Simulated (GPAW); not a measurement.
# 1T-HgBrI monolayer: work function by functional and basis, part 2 of 2

Aim: the work function of both faces of 1T-HgBrI monolayer, and its spread over functionals and bases. Where a layer proves gapped, the work function hangs on where the smearing puts the Fermi level, and the band edges take its place.

GPAW 26.7.0; GPAW, PAW setups; layer in a repeated cell with vacuum, relaxation of atoms and in-plane cell (the session's first sound run).

So far, upper work function (eV): step 3 (the slab's potential, PBE, GPAW) 5.80; step 6 (GPAW, PAW setups) 6.02; step 7 (RPBE) 5.71; step 8 (LDA) 6.08; step 9 (mode fd, grid spacing 0.18 Å, PBE, GPAW) 5.80.

### Step 10. Atomic orbitals: mode = "lcao"

Atom-centred orbitals end a few angstrom from the surface, which tests how much the density's tail matters.

Input file run.py:

```python
import json
import numpy as np
from ase import Atoms
from gpaw import GPAW

slab = Atoms(
    ['I', 'Hg', 'Br'],
    positions=[
        [2.13757, 1.23413, 7.00000],
        [0.00000, 0.00000, 8.77084],
        [0.00000, 2.46825, 10.31562]],
    cell=[[4.27513, 0.0, 0.0], [-2.13757, 3.70238, 0.0], [0.0, 0.0, 17.3156]],
    pbc=[True, True, False])

slab.calc = GPAW(mode='lcao', basis='dzp', h=0.18, xc='PBE', kpts={'size': (9, 9, 1), 'gamma': True},
                 occupations={'name': 'fermi-dirac', 'width': 0.05}, nbands='120%',
                 convergence={'density': 1e-05}, maxiter=200,
                 poissonsolver={'dipolelayer': 'xy'},
                 symmetry={'tolerance': 1e-3}, txt='slab.txt')
result = {}
energy = slab.get_potential_energy()
fermi = slab.calc.get_fermi_level()
v = slab.calc.get_electrostatic_potential().mean((0, 1)) - fermi
n = slab.calc.get_pseudo_density().mean((0, 1))
L = slab.cell[2, 2]
z = np.arange(len(v)) * L / len(v)
low, high = slab.positions[:, 2].min(), slab.positions[:, 2].max()
below, above = np.interp([low - 4.8, high + 4.8], z, v)
slopes = [np.interp(x, z, np.gradient(v, z)) for x in (low - 4.8, high + 4.8)]
eps = np.array([[slab.calc.get_eigenvalues(k, s) for k in range(len(slab.calc.get_ibz_k_points()))]
                for s in range(slab.calc.get_number_of_spins())]) - fermi
top, bottom = eps[eps < 0].max(), eps[eps > 0].min()
dipole = slab.get_dipole_moment()[2]
print(f'energy {energy:.4f} eV, Fermi level {fermi:.4f} eV, dipole {dipole:.5f} e A')
print(f'potential 4.8 A off the faces, from the Fermi level: lower {below:.4f} eV, upper {above:.4f} eV')
print(f'slope of the potential there: lower {slopes[0]:.5f}, upper {slopes[1]:.5f} eV/A')
print(f'nearest levels on the mesh: {top:.4f} and {bottom:.4f} eV')
print('magnetic moment', round(slab.get_magnetic_moment(), 3))
result.update(energy=energy, fermi=fermi, dipole=dipole, below=below, above=above, slopes=slopes, edges=[top, bottom],
              z=z.tolist(), v=v.tolist(), n=n.tolist(), positions=slab.positions.tolist(),
              forces=slab.get_forces(apply_constraint=False).tolist(), moments=slab.get_magnetic_moments().tolist())
json.dump(result, open('result.json', 'w'))
```

On the command line:

```
$ OMP_NUM_THREADS=1 OPENBLAS_NUM_THREADS=1 python run.py
```

It took 21 s on 1 thread of AMD EPYC 9R14 (Zen 4), shared host; peak memory 0.28 GiB.

This step gave:

```yaml
dipole_along_the_normal: -0.05909 e·Å
levels_nearest_the_fermi_level_on_the_mesh: -0.8910, 0.9164 eV from the Fermi level
upper_work_function: 5.721 eV
lower_work_function: 5.046 eV
upper_ionisation_energy: 6.612 eV
```

The highest filled level lies 0.891 eV under the Fermi level, so the ionisation energy from the upper face is 5.721 + 0.891 = 6.612 eV, against 6.671 eV in the base run.

### Step 11. The ladder

Times are for 1 thread of AMD EPYC 9R14 (Zen 4), shared host. Results by setting:

| no. | run | upper ionisation energy (eV) | time | memory (GiB) |
| --- | --- | --- | --- | --- |
| 1 | pw | 6.671 | 15 s | 0.22 |
| 2 | revPBE | 6.600 | 15 s | 0.22 |
| 3 | vdW DF2 | 6.985 | 20 s | 0.38 |
| 4 | optPBE vdW | 6.886 | 22 s | 0.38 |
| 5 | RPBE | 6.611 | 15 s | 0.22 |
| 6 | LDA | 6.876 | 14 s | 0.21 |
| 7 | fd | 6.671 | 69 s | 0.51 |
| 8 | lcao | 6.612 | 21 s | 0.28 |

### Step 12. Side by side

Results and costs are gathered.

This step: comparison of work functions, dipole and cost (GPAW 26.7.0).

Ladder, by row:

| step | code | work function, upper (eV) | work function, lower (eV) | dipole (e Å) | wall time (s) | peak memory (GiB) | threads |
| --- | --- | --- | --- | --- | --- | --- | --- |
| pw | GPAW | 5.802 | 5.327 | -0.0416 | 14.98 | 0.22 | 1 |
| revPBE | GPAW | 5.704 | 5.23 | -0.04147 | 15.13 | 0.22 | 1 |
| vdW-DF2 | GPAW | 6.188 | 5.702 | -0.04259 | 19.76 | 0.38 | 1 |
| optPBE-vdW | GPAW | 6.019 | 5.542 | -0.04178 | 22.35 | 0.38 | 1 |
| RPBE | GPAW | 5.709 | 5.232 | -0.04174 | 14.98 | 0.22 | 1 |
| LDA | GPAW | 6.077 | 5.597 | -0.04205 | 13.87 | 0.21 | 1 |
| fd | GPAW | 5.8 | 5.325 | -0.0416 | 68.85 | 0.51 | 1 |
| lcao | GPAW | 5.721 | 5.046 | -0.05909 | 21.39 | 0.28 | 1 |

### Step 13. A changed run

One more run, with changed settings.

This step: GPAW, PAW setups; slab in vacuum (GPAW 26.7.0).

Edit run.py of step 10 so:

```diff
@@ -14,5 +14,5 @@
 
-slab.calc = GPAW(mode='lcao', basis='dzp', h=0.18, xc='PBE', kpts={'size': (9, 9, 1), 'gamma': True},
-                 occupations={'name': 'fermi-dirac', 'width': 0.05}, nbands='120%',
-                 convergence={'density': 1e-05}, maxiter=200,
+slab.calc = GPAW(mode='fd', h=0.4, xc='PBE', kpts={'size': (9, 9, 1), 'gamma': True},
+                 occupations={'name': 'fermi-dirac', 'width': 0.05}, nbands='160%',
+                 convergence={'density': 1e-05}, maxiter=100,
                  poissonsolver={'dipolelayer': 'xy'},
```

Elapsed: 6.7 s, on 1 thread; peak memory 0.15 GiB.

The run finished. A setting was moved off its sound value on purpose, so it serves as a test and not as the result.

The fault put into the input: a grid far too coarse (mode = "fd" and h = 0.4).

The two runs compared:

| quantity | this run | sound run | difference |
| --- | --- | --- | --- |
| dipole along the normal (e·Å) | -0.043914 | -0.041605 | -0.00231 |
| upper work function (eV) | 5.8755 | 5.8023 | 0.0732 |
| lower work function (eV) | 5.3742 | 5.3271 | 0.0472 |
| upper ionisation energy (eV) | 6.6535 | 6.6713 | -0.0179 |

The two runs differ clearly in the dipole along the normal: -0.0439 e·Å against -0.0416 e·Å.

### Step 14. What came out

| Property | Result |
| --- | --- |
| work function, upper and lower face (Fermi level placed in the gap by the smearing) | 5.802 and 5.327 eV |
| ionisation energy from the upper face (highest filled level on the mesh) | 6.67 eV |
| electron affinity from the upper face (lowest empty Kohn-Sham level on the mesh) | 4.95 eV |
| dipole along the normal | -0.0416 e Å |

In words: With plane waves and PBE the ionisation energy from the upper face is 6.67 eV and the Kohn-Sham electron affinity 4.95 eV. The two faces differ by 0.48 eV, the step that the slab's dipole makes (e p/(ε0 A) gives 0.48 eV), so the dipole layer is needed. The levels nearest the Fermi level on the mesh lie 1.72 eV apart, so the slab is gapped there: the smearing puts the Fermi level inside the gap, and from either face the ionisation energy is the work function plus 0.87 eV. Both are Kohn-Sham levels on the mesh, and semilocal gaps are too small, so the affinity tends to come out too large and the ionisation energy too small. Work functions of a gapped slab move with the place of the Fermi level in the gap; over the runs without a planted fault the highest filled level on the mesh lies 6.60 (revPBE) to 6.99 eV (vdW-DF2) under the upper vacuum level. The starting lattice was a guess from atomic radii; the relaxation moved it by 20 %. With elements this heavy, spin-orbit coupling can move band edges by tenths of an eV. The relaxation of atoms and cell ran in a fully periodic cell without the dipole layer, so the atoms of this polar layer felt a small spurious field. The layer's cell and atoms come from the relaxation; spin-orbit coupling and temperature are left out.

[Logs are printed without paths, hosts, clocks, repeated set-up lines and the standing remarks that a program may print on its own settings, such as how far it seeks lower states.]

[Hosts, paths, dates, database ids (printed as entryN), source tags and the programs' standing remarks are cut or masked in the printed files.]
